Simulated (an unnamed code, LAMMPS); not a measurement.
# Glassy 38BaO-62TiO2 (mol %) (110 atoms): from LDA to hybrid functionals, part 2 of 3

What does exact exchange change in glassy 38BaO-62TiO2 (mol %) (110 atoms)?

unnamed code; Kohn-Sham DFT, PBE, PAW (set soft_2), plane waves.

The cell: 16 Ba, 26 Ti and 68 O. The quench rate of 20 K/ps far exceeds what a furnace or splat quench reaches. The starting topology of bonds comes from the classical model. Sampling is at Γ alone, for a cell whose shortest periodic width is 12 Å. Spin–orbit coupling is left out.

So far. Step 3 (Plane-wave single point): The r.m.s. force component of 0.75 eV/Å and the pressure of 2.7 GPa set the scale for the differences below.

## (4) Functional HSE06

HSE06 mixes in a quarter of exact exchange at short range, which counters self-interaction, at a higher cost.

This step: Kohn-Sham DFT, HSE06, PAW (set soft_2), plane waves (unnamed code).

input.yaml

```yaml
crystal:
  lattice:
    - [11.89054, 0.0, 0.0]
    - [0.0, 11.89054, 0.0]
    - [0.0, 0.0, 11.89054]
  atoms:
    [... the 110 atom lines of step 3 ...]
kpoints:
  mp_grid: { grid: [1, 1, 1] }
hamiltonian:
  xc: hse06
scf:
  occupations: { method: gaussian, width: 0.05 }
output:
  forces: true
  stress: true
  populations: true
  dos:
    method: { smearing: { sigma: 0.08 } }
    de: 0.1
    projected: { site_lists: { Ba: [Ba], O: [O], Ti: [Ti] } }
  eigenvalues: true
```

Launch:

```bash
dft run input.yaml --threads 4 --pin off --max-ram 8192MiB --backend cpu --events-out ev --progress --plain --runs-dir out
```

The program printed:

```text
Warning: output.stress: scf.convergence.dr2_threshold = 1e-7 eV (the SCF's general default) is looser than the 1.6e-9 eV advised for a printed stress (1e-10 eV for each atom of the cell: 110, of which 16 are counted). What an SCF threshold leaves in a stress goes as its square root, and in the free energy as the threshold itself, and one threshold admits the most on a small cell: [...]
Warning: output.stress: scf.exx.energy_threshold = 1e-6 eV is looser than the 1.6e-7 eV advised for a stress under a hybrid functional (1e-8 eV for each atom of the cell: 110, of which 16 are counted). Every SCF of the exchange loop can meet its threshold on dr2 while the loop round them stops early: [...]
[...]
Crystal: 110 atoms, lattice volume = 1681.143 Å³
Basis set: ecut = 420 eV, 32795 PW (Γ), exchange–correlation on 160×160×160 points (8 copies of the dense FFT grid, shifted against one another)
Bands: 550, of which v1, the nominal top of the filled ones, is band 440 counted from 1 (439 counted from 0)
Symmetry: 1 space group operations
[...]
k-points: 1
[...]
SCF iter   1: F=—  HF=-198924.292906 eV  |F-HF|=—  |Δ(HF+E_count)|=         —  Δρ=4.30e-3  dr2=3.40e-1  ethr=1.77e-3  ⟨swp⟩=19.0  Hψ=3312  notcnv=0
[...]
SCF iter   6: F=—  HF=-198924.434661 eV  |F-HF|=—  |Δ(HF+E_count)|=   5.17e-4  Δρ=2.45e-4  dr2=1.13e-3  ethr=7.78e-7  ⟨swp⟩=5.0  Hψ=1184  notcnv=0
SCF iter   7: F=-198924.434347 eV  HF=-198924.434647 eV  |F-HF|=3.00e-4  |Δ(HF+E_count)|=   1.38e-5  Δρ=1.44e-4  dr2=4.06e-4  ethr=1.29e-7  ⟨swp⟩=5.0  Hψ=1243  notcnv=0
SCF 1 stopped early in 7 iterations: F = -198924.434347 eV  dr2 = 4.06e-4
[...]
Exchange kernel: α = 0.2500, screened, ω = 0.2079 Å⁻¹, Wigner–Seitz truncation, v(0) = 976.3366 eV·Å³, q-mesh 1×1×1, nearest image of the exchange supercell L = 11.89 Å, pair-density grid 60×60×60, without the augmentation charges, whose exchange is taken in its separable form (sized by the pseudopotential files, [...]
Frozen-core exchange: fock
SCF iter   1: F=—  HF=-198980.470898 eV  |F-HF|=—  |Δ(HF+E_count)|=         —  Δρ=2.51e-2  dr2=1.57e1  ethr=4.61e-7  ⟨swp⟩=16.0  Hψ=3787  notcnv=0
[...]
SCF iter   9: F=—  HF=-198977.124887 eV  |F-HF|=—  |Δ(HF+E_count)|=   1.44e-3  Δρ=2.21e-4  dr2=1.06e-3  ethr=1.53e-8  ⟨swp⟩=5.0  Hψ=1845  notcnv=0
SCF iter  10: F=-198977.124609 eV  HF=-198977.124660 eV  |F-HF|=5.12e-5  |Δ(HF+E_count)|=   2.27e-4  Δρ=5.04e-5  dr2=4.79e-5  ethr=1.53e-8  ⟨swp⟩=4.0  Hψ=1501  notcnv=0
SCF 2 stopped early in 10 iterations: F = -198977.124609 eV  dr2 = 4.79e-5
  Residual-converged pass: ⟨swp⟩=4.0  Hψ=1720  notcnv=0  max |occ|·‖R‖ = 3.5e-6 eV (tolerance 6.7e-6 eV)  dr2=4.80e-5  dr2_onsite=5.02e-6  max |Δocc| = 0.0e0
[...]
hybrid outer 1: dexx = +7.338e-1 eV, tail = 1.17e-3 eV
[...]
Frozen-core exchange: fock
SCF iter   1: F=—  HF=-198977.110499 eV  |F-HF|=—  |Δ(HF+E_count)|=         —  Δρ=7.32e-5  dr2=6.41e-5  ethr=6.62e-7  ⟨swp⟩=13.0  Hψ=1556  notcnv=0
[...]
SCF iter   7: F=—  HF=-198977.110542 eV  |F-HF|=—  |Δ(HF+E_count)|=   1.08e-7  Δρ=1.69e-6  dr2=5.50e-8  ethr=8.43e-12  ⟨swp⟩=5.0  Hψ=1566  notcnv=0
SCF iter   8: F=-198977.110542 eV  HF=-198977.110542 eV  |F-HF|=1.92e-9  |Δ(HF+E_count)|=   1.22e-8  Δρ=6.55e-7  dr2=9.73e-9  ethr=1.22e-11 (applied; sched 5.95e-12)  ⟨swp⟩=3.0  Hψ=999  notcnv=0
SCF 3 converged in 8 iterations: F = -198977.110542 eV  dr2 = 9.73e-9
[...]
hybrid outer 2: dexx = +3.226e-5 eV, tail = 1.98e-7 eV, Δε = 3.94e-3 eV (about 5.83e-5 eV left of the loop's levels), ΔF = 1.41e-2 eV/Å (tail 1.12e-3)
[...]
Frozen-core exchange: fock
SCF iter   1: F=—  HF=-198977.110542 eV  |F-HF|=—  |Δ(HF+E_count)|=         —  Δρ=2.09e-6  dr2=8.01e-8  ethr=1.13e-10  ⟨swp⟩=20.0  Hψ=2271  notcnv=13
[...]
SCF iter   3: F=-198977.110542 eV  HF=-198977.110542 eV  |F-HF|=2.18e-9  |Δ(HF+E_count)|=   1.98e-9  Δρ=4.55e-7  dr2=5.02e-9  ethr=1.21e-11 (applied; sched 1.07e-12)  ⟨swp⟩=2.0  Hψ=990  notcnv=0
SCF 4 converged in 3 iterations: F = -198977.110542 eV  dr2 = 5.02e-9
[...]
hybrid SCF converged: 3 outer / 21 inner (+7 warm-up), last move |dexx| = 1.59e-8 eV, tail = 1.08e-8 eV
Stability not checked: this state was not tested for a lower state beside it, because the functional holds exact exchange (a hybrid, or Hartree-Fock), whose exchange loop this test does not read (fock_operator; see scf.lower_state_search)
Free energy (F): -198977.110542 eV
Frozen-core exchange: fock
[...]
Internal energy: -198977.110542 eV  (E = F + TS)
E sigma→0 (E₀):  -198977.110542 eV
Fermi energy:    8.402216 eV
[...]
Σ components = -198977.110542   (vs F -198977.110542, Δ=0.00e0)
--- Forces (eV/Å), atoms counted from 1 ---
  atom   1  Ba    -0.86357335     0.31710098    -0.45403825
  atom   2  Ba    -0.72786290    -1.07086262     0.06902250
  atom   3  Ba    -0.17792104     0.03004176    -0.58308453
  atom   4  Ba     0.46662149    -0.35621599    -0.52332447
[...]
atom 110  O      0.20651406     0.90695040    -0.20371264
  max |Σ_I F_I| component: 1.03e-4 eV/Å
--- Stress (GPa, compression-positive) ---
       -0.738509       0.698401       0.319824
        0.698401      -1.149707       0.669779
        0.319824       0.669779      -2.518252
  P = ⅓ Tr σ = -1.4688 GPa (-14.688 kbar)
--- Band table (eV) ---
[...]
--- Löwdin populations: 110 sites ---
  site symbol       q [e]
     0     Ba      8.2243
     1     Ba      8.2285
     2     Ba      8.2174
[...]
109      O      7.0409
  spilling = 0.007477 (of n_electrons = 880.000000)
```

Elapsed: 18 min, on 4 threads of Arm Neoverse V1, shared host; peak memory 6 GiB; 69 min of CPU time.

The program notes that the band table was not solved further than the SCF left it, it cut back its work space to fit the memory limit, the exchange threshold is loose for the stress and the SCF threshold is loose for the stress. Further notices: product built on unsolved table.

Forces differ from the reference by 169 meV/Å r.m.s., 23 % of their size; the pressure by -4.1 GPa and the gap by +1.5 eV. It took 18 min and 28 cycles; the reference's time can't be set against it, since the two runs asked for unlike analyses.

Read from the output:

```yaml
free_energy: -198977.1105 eV
free_energy_per_atom: -1808.8828 eV/atom
scf_cycles: 28
pressure: -1.469 GPa
r_m_s_force_component: 0.6837 eV/Å
longest_force: 3.01 eV/Å
fermi_energy: 8.402 eV
spacing_of_highest_filled_and_lowest_empty_level: 3.822 eV
spilling_of_the_projection: 0.007477
```

Length of the force by element and coordination:

| element | coordination | atoms | mean length of the force (eV/Å) | spread | least | most |
| --- | --- | --- | --- | --- | --- | --- |
| Ba | all | 16 | 0.932 | 0.299 | 0.561 | 1.54 |
| Ba | 6 | 1 | 1.28 | 0 | 1.28 | 1.28 |
| Ba | 7 | 4 | 0.990 | 0.326 | 0.561 | 1.32 |
| Ba | 8 | 7 | 0.865 | 0.296 | 0.601 | 1.54 |
| Ba | 9 | 4 | 0.905 | 0.239 | 0.610 | 1.23 |
| O | all | 68 | 1.04 | 0.459 | 0.124 | 2.16 |
| O | 2 | 3 | 0.850 | 0.457 | 0.205 | 1.21 |
| O | 3 | 21 | 1.13 | 0.51 | 0.209 | 2.16 |
| O | 4 | 34 | 1.000 | 0.435 | 0.124 | 1.88 |
| O | 5 | 9 | 1.12 | 0.362 | 0.536 | 1.63 |
| O | 6 | 1 | 0.513 | 0 | 0.513 | 0.513 |
| Ti | all | 26 | 1.27 | 0.586 | 0.217 | 3.01 |
| Ti | 4 | 6 | 1.22 | 0.534 | 0.217 | 1.77 |
| Ti | 5 | 14 | 1.21 | 0.614 | 0.528 | 3.01 |
| Ti | 6 | 6 | 1.47 | 0.521 | 0.451 | 2.17 |

Löwdin charges by element and coordination (they lack the spilled electrons, 0.060 e an atom on average):

| element | coordination | atoms | mean charge (e) | spread | least | most |
| --- | --- | --- | --- | --- | --- | --- |
| Ba | all | 16 | 1.78 | 0.0081 | 1.77 | 1.79 |
| Ba | 6 | 1 | 1.77 | 0 | 1.77 | 1.77 |
| Ba | 7 | 4 | 1.78 | 0.0098 | 1.77 | 1.79 |
| Ba | 8 | 7 | 1.78 | 0.0083 | 1.77 | 1.79 |
| Ba | 9 | 4 | 1.78 | 0.0048 | 1.77 | 1.79 |
| O | all | 68 | -0.866 | 0.0945 | -1.10 | -0.696 |
| O | 2 | 3 | -0.730 | 0.0402 | -0.786 | -0.696 |
| O | 3 | 21 | -0.792 | 0.0437 | -0.864 | -0.723 |
| O | 4 | 34 | -0.898 | 0.0731 | -1.05 | -0.774 |
| O | 5 | 9 | -0.936 | 0.0914 | -1.06 | -0.809 |
| O | 6 | 1 | -1.10 | 0 | -1.10 | -1.10 |
| Ti | all | 26 | 1.42 | 0.0478 | 1.34 | 1.51 |
| Ti | 4 | 6 | 1.39 | 0.0333 | 1.34 | 1.43 |
| Ti | 5 | 14 | 1.43 | 0.0401 | 1.34 | 1.49 |
| Ti | 6 | 6 | 1.46 | 0.0479 | 1.40 | 1.51 |

States in the cell by windows of 0.5 eV, zero at the Fermi level; the larger projections on atomic orbitals stand beside the total:

```csv
from (eV),to (eV),total,O p,Ti d
-10,-7.5,0.0,0.0,0.0
-7.5,-7,0.3,0.2,0.1
-7,-6.5,25.0,17.7,5.8
-6.5,-6,43.7,31.5,9.6
-6,-5.5,51.6,38.7,10.1
-5.5,-5,47.8,37.7,7.3
-5,-4.5,45.6,37.4,5.5
-4.5,-4,45.9,39.2,4.3
-4,-3.5,45.5,40.1,3.2
-3.5,-3,37.8,34.3,1.9
-3,-2.5,38.5,35.7,1.4
-2.5,-2,22.0,20.7,0.7
-2,-1.5,4.3,4.1,0.1
-1.5,1.5,0.0,0.0,0.0
1.5,2,3.1,0.2,2.8
2,2.5,18.4,1.3,14.8
2.5,3,31.8,2.8,22.6
```

The curve was stored every 0.100 eV, coarse against its broadening of 0.08 eV, so these counts are rough.

Between -26 and -10 eV lie 232 more states.

The stored curve holds about 640 of the 880 electrons; the rest, give or take the few that broadening carries across the Fermi level, lie in deeper levels below its range.

The levels nearest the highest filled one (over half full), pooled over k-points and spins:

| level less the highest filled one (eV) | occupation |
| --- | --- |
| -0.325 | 2 |
| -0.302 | 2 |
| -0.204 | 2 |
| -0.114 | 2 |
| -0.0884 | 2 |
| 0 | 2 |
| 3.82 | 0 |
| 3.90 | 0 |
| 3.94 | 0 |
| 4.05 | 0 |
| 4.10 | 0 |
| 4.16 | 0 |

## (5) Functional r2SCAN (500 eV)

The meta-GGA r2SCAN uses the kinetic energy density as well as the density and its gradient. Besides, the cutoff goes from 420 to 500 eV.

This step: Kohn-Sham DFT, r2SCAN, PAW (set soft_2), plane waves (unnamed code).

Changes to input.yaml since step 4:

```diff
@@ -10,3 +10,3 @@
 hamiltonian:
-  xc: hse06
+  xc: r2scan
 scf:
```

The program printed:

```text
[...]
Crystal: 110 atoms, lattice volume = 1681.143 Å³
Basis set: ecut = 500 eV, 42691 PW (Γ), exchange–correlation on 360×360×360 points (64 copies of the dense FFT grid, shifted against one another)
Bands: 550, of which v1, the nominal top of the filled ones, is band 440 counted from 1 (439 counted from 0)
Symmetry: 1 space group operations
[...]
k-points: 1
[...]
SCF iter   1: F=—  HF=-199381.996668 eV  |F-HF|=—  |Δ(HF+E_count)|=         —  Δρ=2.05e-2  dr2=8.79e0  dr2_τ=6.09e0  ethr=1.77e-3  ⟨swp⟩=7.0  Hψ=2542  notcnv=0  defer=32
[...]
SCF iter  12: F=—  HF=-199383.158464 eV  |F-HF|=—  |Δ(HF+E_count)|=   8.07e-8  Δρ=2.83e-6  dr2=1.66e-7  dr2_τ=1.50e-8  ethr=1.14e-11  ⟨swp⟩=13.0  Hψ=3176  notcnv=0
SCF iter  13: F=-199383.158464 eV  HF=-199383.158464 eV  |F-HF|=1.02e-8  |Δ(HF+E_count)|=   1.65e-8  Δρ=1.19e-6  dr2=2.97e-8  dr2_τ=3.12e-9  ethr=1.14e-11  ⟨swp⟩=3.0  Hψ=1434  notcnv=0
SCF 1 converged in 13 iterations: F = -199383.158464 eV  dr2 = 2.97e-8
[...]
SCF converged after 13 iterations
Free energy (F): -199383.158464 eV
[...]
Internal energy: -199383.158464 eV  (E = F + TS)
E sigma→0 (E₀):  -199383.158464 eV
Fermi energy:    8.470702 eV
[...]
Σ components = -199383.158464   (vs F -199383.158464, Δ=0.00e0)
--- Forces (eV/Å), atoms counted from 1 ---
  atom   1  Ba    -0.82686604     0.33072965    -0.48618012
  atom   2  Ba    -0.70548690    -1.03721921     0.06936898
  atom   3  Ba    -0.21010893    -0.02051623    -0.52429138
  atom   4  Ba     0.48692356    -0.33795740    -0.51485708
[...]
atom 110  O      0.21934064     1.07594700    -0.32653664
  max |Σ_I F_I| component: 1.17e-4 eV/Å
--- Stress (GPa, compression-positive) ---
        0.461805       0.614551       0.350311
        0.614551       0.166007       0.716906
        0.350311       0.716905      -1.159250
  P = ⅓ Tr σ = -0.1771 GPa (-1.771 kbar)
--- Band table (eV) ---
[...]
--- Löwdin populations: 110 sites ---
  site symbol       q [e]
     0     Ba      8.2214
     1     Ba      8.2309
     2     Ba      8.2158
[...]
109      O      7.0154
  spilling = 0.007331 (of n_electrons = 880.000000)
```

It took 2 min on 4 threads; peak memory 5.2 GiB.

Forces differ from the reference by 71 meV/Å r.m.s., 9.5 % of their size; the pressure by -2.9 GPa and the gap by +0.31 eV. It took 2 min and 13 cycles; the reference's time can't be set against it, since the two runs asked for unlike analyses.

## (6) Functional LDA

LDA has no gradient correction and tends to overbind.

This step: Kohn-Sham DFT, LDA, PAW (set soft_2), plane waves (unnamed code).

Changes to input.yaml since step 5:

```diff
@@ -10,3 +10,3 @@
 hamiltonian:
-  xc: r2scan
+  xc: lda
 scf:
```

The program printed:

```text
[...]
Crystal: 110 atoms, lattice volume = 1681.143 Å³
Basis set: ecut = 420 eV, 32795 PW (Γ)
Bands: 550, of which v1, the nominal top of the filled ones, is band 440 counted from 1 (439 counted from 0)
Symmetry: 1 space group operations
[...]
k-points: 1
[...]
SCF iter   1: F=—  HF=-194097.484697 eV  |F-HF|=—  |Δ(HF+E_count)|=         —  Δρ=1.67e-2  dr2=4.56e0  ethr=1.77e-3  ⟨swp⟩=7.0  Hψ=2533  notcnv=0  defer=29
[...]
SCF iter  12: F=—  HF=-194096.475601 eV  |F-HF|=—  |Δ(HF+E_count)|=   9.59e-8  Δρ=3.31e-6  dr2=2.38e-7  ethr=1.67e-10  ⟨swp⟩=2.0  Hψ=875  notcnv=0  defer=103
SCF iter  13: F=-194096.475601 eV  HF=-194096.475601 eV  |F-HF|=2.53e-9  |Δ(HF+E_count)|=   2.97e-9  Δρ=1.28e-6  dr2=4.82e-8  ethr=1.14e-11  ⟨swp⟩=12.0  Hψ=2648  notcnv=0
SCF 1 converged in 13 iterations: F = -194096.475601 eV  dr2 = 4.82e-8
[...]
SCF converged after 13 iterations
Free energy (F): -194096.475601 eV
[...]
Internal energy: -194096.475601 eV  (E = F + TS)
E sigma→0 (E₀):  -194096.475601 eV
Fermi energy:    8.174564 eV
[...]
Σ components = -194096.475601   (vs F -194096.475601, Δ=0.00e0)
--- Forces (eV/Å), atoms counted from 1 ---
  atom   1  Ba    -0.89758556     0.30380152    -0.42811494
  atom   2  Ba    -0.73888016    -1.12189533     0.09498777
  atom   3  Ba    -0.17255065     0.09274528    -0.59455232
  atom   4  Ba     0.38776964    -0.34153991    -0.53968274
[...]
atom 110  O      0.25464205     0.94292058    -0.25364214
  max |Σ_I F_I| component: 1.18e-4 eV/Å
--- Stress (GPa, compression-positive) ---
       -4.979030       0.679273       0.307061
        0.679273      -5.265001       0.649998
        0.307061       0.649998      -6.610744
  P = ⅓ Tr σ = -5.6183 GPa (-56.183 kbar)
--- Band table (eV) ---
[...]
--- Löwdin populations: 110 sites ---
  site symbol       q [e]
     0     Ba      8.2438
     1     Ba      8.2587
     2     Ba      8.2380
[...]
109      O      6.9541
  spilling = 0.007941 (of n_electrons = 880.000000)
```

Run time: 53 s. Hardware: 4 threads; peak memory 2.5 GiB; 3.4 min of CPU time.

Forces differ from the reference by 175 meV/Å r.m.s., 23 % of their size; the pressure by -8.3 GPa and the gap by -0.052 eV.

## (7) Functional PBEsol

PBEsol restores the gradient expansion of exchange for slowly varying densities and usually gives shorter bonds in solids than PBE.

This step: Kohn-Sham DFT, PBEsol, PAW (set soft_2), plane waves (unnamed code).

Changes to input.yaml since step 6:

```diff
@@ -10,3 +10,3 @@
 hamiltonian:
-  xc: lda
+  xc: pbesol
 scf:
```

The program printed:

```text
[...]
Crystal: 110 atoms, lattice volume = 1681.143 Å³
Basis set: ecut = 420 eV, 32795 PW (Γ), exchange–correlation on 160×160×160 points (8 copies of the dense FFT grid, shifted against one another)
Bands: 550, of which v1, the nominal top of the filled ones, is band 440 counted from 1 (439 counted from 0)
Symmetry: 1 space group operations
[...]
k-points: 1
[...]
SCF iter   1: F=—  HF=-196416.234217 eV  |F-HF|=—  |Δ(HF+E_count)|=         —  Δρ=1.39e-2  dr2=2.81e0  ethr=1.77e-3  ⟨swp⟩=6.0  Hψ=2412  notcnv=0  defer=38
[...]
SCF iter  12: F=—  HF=-196415.595927 eV  |F-HF|=—  |Δ(HF+E_count)|=   1.53e-7  Δρ=3.43e-6  dr2=2.50e-7  ethr=1.74e-10  ⟨swp⟩=2.0  Hψ=712  notcnv=0  defer=103
SCF iter  13: F=-196415.595927 eV  HF=-196415.595927 eV  |F-HF|=3.08e-8  |Δ(HF+E_count)|=   9.81e-8  Δρ=1.31e-6  dr2=4.69e-8  ethr=1.14e-11  ⟨swp⟩=13.0  Hψ=2830  notcnv=0
SCF 1 converged in 13 iterations: F = -196415.595927 eV  dr2 = 4.69e-8
[...]
SCF converged after 13 iterations
Free energy (F): -196415.595927 eV
[...]
Internal energy: -196415.595927 eV  (E = F + TS)
E sigma→0 (E₀):  -196415.595927 eV
Fermi energy:    8.458841 eV
[...]
Σ components = -196415.595927   (vs F -196415.595927, Δ=0.00e0)
--- Forces (eV/Å), atoms counted from 1 ---
  atom   1  Ba    -0.86198822     0.30386762    -0.44224364
  atom   2  Ba    -0.72335519    -1.07246955     0.08110688
  atom   3  Ba    -0.18222183     0.04975841    -0.56535744
  atom   4  Ba     0.42140525    -0.34569402    -0.52402365
[...]
atom 110  O      0.25512568     1.11400527    -0.36918334
  max |Σ_I F_I| component: 6.98e-5 eV/Å
--- Stress (GPa, compression-positive) ---
       -1.101842       0.619068       0.338768
        0.619068      -1.376437       0.649723
        0.338768       0.649723      -2.722903
  P = ⅓ Tr σ = -1.7337 GPa (-17.337 kbar)
--- Band table (eV) ---
[...]
--- Löwdin populations: 110 sites ---
  site symbol       q [e]
     0     Ba      8.2394
     1     Ba      8.2526
     2     Ba      8.2332
[...]
109      O      6.9634
  spilling = 0.007894 (of n_electrons = 880.000000)
```

Elapsed: 55 s, on 4 threads; peak memory 2.6 GiB.

Forces differ from the reference by 84 meV/Å r.m.s., 11 % of their size; the pressure by -4.4 GPa and the gap by -0.0073 eV.

## (8) With accuracy = "high" and hamiltonian.dispersion = "d3bj"

Changed here: accuracy = "high" and hamiltonian.dispersion = "d3bj".

This step: Kohn-Sham DFT, PBE+D3(BJ), PAW (set soft_2), plane waves (unnamed code).

input.yaml, the sections that differ from step 7:

```yaml
hamiltonian:
  xc: pbe
  dispersion: d3bj
output:
  forces: true
  stress: true
  populations: true
  dos:
    method: { smearing: { sigma: 0.1 } }
    de: 0.1
    projected: { site_lists: { Ba: [Ba], O: [O], Ti: [Ti] } }
  eigenvalues: true
accuracy: high
# crystal, kpoints, scf: as in step 7
```

The program printed:

```text
[...]
Crystal: 110 atoms, lattice volume = 1681.143 Å³
Basis set: ecut = 420 eV, 32795 PW (Γ), exchange–correlation on 180×180×180 points (8 copies of the dense FFT grid, shifted against one another)
Bands: 550, of which v1, the nominal top of the filled ones, is band 440 counted from 1 (439 counted from 0)
Symmetry: 1 space group operations
[...]
k-points: 1
[...]
SCF iter   1: F=—  HF=-198947.419982 eV  |F-HF|=—  |Δ(HF+E_count)|=         —  Δρ=3.81e-3  dr2=2.68e-1  ethr=1.77e-3  ⟨swp⟩=6.0  Hψ=2408  notcnv=0  defer=37
[...]
SCF iter  15: F=—  HF=-198947.403479 eV  |F-HF|=—  |Δ(HF+E_count)|=   1.75e-9  Δρ=3.11e-7  dr2=1.94e-9  ethr=1.00e-12  ⟨swp⟩=2.0  Hψ=747  notcnv=0
SCF iter  16: F=-198947.403479 eV  HF=-198947.403479 eV  |F-HF|=2.04e-10  |Δ(HF+E_count)|=  3.78e-10  Δρ=1.57e-7  dr2=5.20e-10  ethr=1.00e-12  ⟨swp⟩=4.0  Hψ=1460  notcnv=0
SCF 1 converged in 16 iterations: F = -198947.403479 eV  dr2 = 5.20e-10
[...]
SCF converged after 16 iterations
Free energy (F): -198947.403479 eV
[...]
Internal energy: -198947.403479 eV  (E = F + TS)
E sigma→0 (E₀):  -198947.403479 eV
Fermi energy:    8.615371 eV
[...]
Σ components = -198947.403479   (vs F -198947.403479, Δ=0.00e0)
--- Forces (eV/Å), atoms counted from 1 ---
  atom   1  Ba    -0.84382158     0.31053723    -0.47067575
  atom   2  Ba    -0.70792246    -0.99749110     0.06051830
  atom   3  Ba    -0.17250829    -0.02175061    -0.53403001
  atom   4  Ba     0.48835733    -0.32486747    -0.48159795
[...]
atom 110  O      0.23578179     1.24300591    -0.45339210
  max |Σ_I F_I| component: 3.64e-6 eV/Å
--- Stress (GPa, compression-positive) ---
        1.068385       0.556047       0.372356
        0.556047       0.802672       0.658573
        0.372356       0.658573      -0.523772
  P = ⅓ Tr σ = 0.4491 GPa (4.491 kbar)
--- Band table (eV) ---
[...]
--- Löwdin populations: 110 sites ---
  site symbol       q [e]
     0     Ba      8.2328
     1     Ba      8.2449
     2     Ba      8.2265
[...]
109      O      6.9789
  spilling = 0.007576 (of n_electrons = 880.000000)
```

Run time: 65 s. Hardware: 4 threads; peak memory 2.8 GiB.

Forces differ from the reference by 9.4 meV/Å r.m.s., 1.3 % of their size; the pressure by -2.2 GPa.

(Part 2 of 3 ends here.)

[Logs are printed without paths, hosts, clocks, repeated set-up lines and the standing remarks that a program may print on its own settings, such as how far it seeks lower states.]

[Hosts, paths, dates, database ids (printed as entryN), source tags and the programs' standing remarks are cut or masked in the printed files.]
